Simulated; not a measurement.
Records of electronic-structure calculations.

### A hypothetical structure for ZnPbO2

The structure is tetragonal, space group P4/nmm (No. 129). Conventional cell: a = 3.867 Å, b = 3.867 Å, c = 7.491 Å, α = 90.00°, β = 90.00°, γ = 90.00°. Nearest to Pb lie 5 O at 2.31 to 2.74 Å. Nearest to Zn lie 5 O at 2.04 to 2.06 Å. Nearest to O lie 1 Zn at 2.06 Å and 5 Pb at 2.31 to 2.74 Å. Nearest to O lie 4 Zn at 2.04 Å. Farther neighbours and most contacts between anions are not listed.

```yaml
method: DFT, r2SCAN, plane-wave PAW, files of the set soft_1, scalar-relativistic, no spin, cell and ions relaxed at zero pressure; PAW set soft_1 (and 1 further level or step)
program: unnamed code
settings_of_one_run: cutoff 500 eV, 7×7×4 k-mesh, Fermi-Dirac occupations, smearing width 0.05 eV, PAW set soft 1
cost: 2 runs, 55 s in all on 4 threads of Arm Neoverse V2, shared host (the runs of this entry)
notes: Spin-orbit coupling is left out, which can matter for elements this heavy.
space_group_relaxed: P4/nmm
conventional_cell: a = 3.867, b = 3.867, c = 7.491 Å; α = 90.0°, β = 90.0°, γ = 90.0°
volume_per_atom: 14.00 Å³ (guess 14.80)
```

ZnPbO2 relaxes to P4/nmm with a = 3.867, b = 3.867 and c = 7.491 Å. The guessed volume was 6 % too large.

[Logs are printed without paths, hosts, clocks, repeated set-up lines and the standing remarks that a program may print on its own settings, such as how far it seeks lower states.]

[Hosts, paths, dates, database ids (printed as entryN), source tags and the programs' standing remarks are cut or masked in the printed files.]
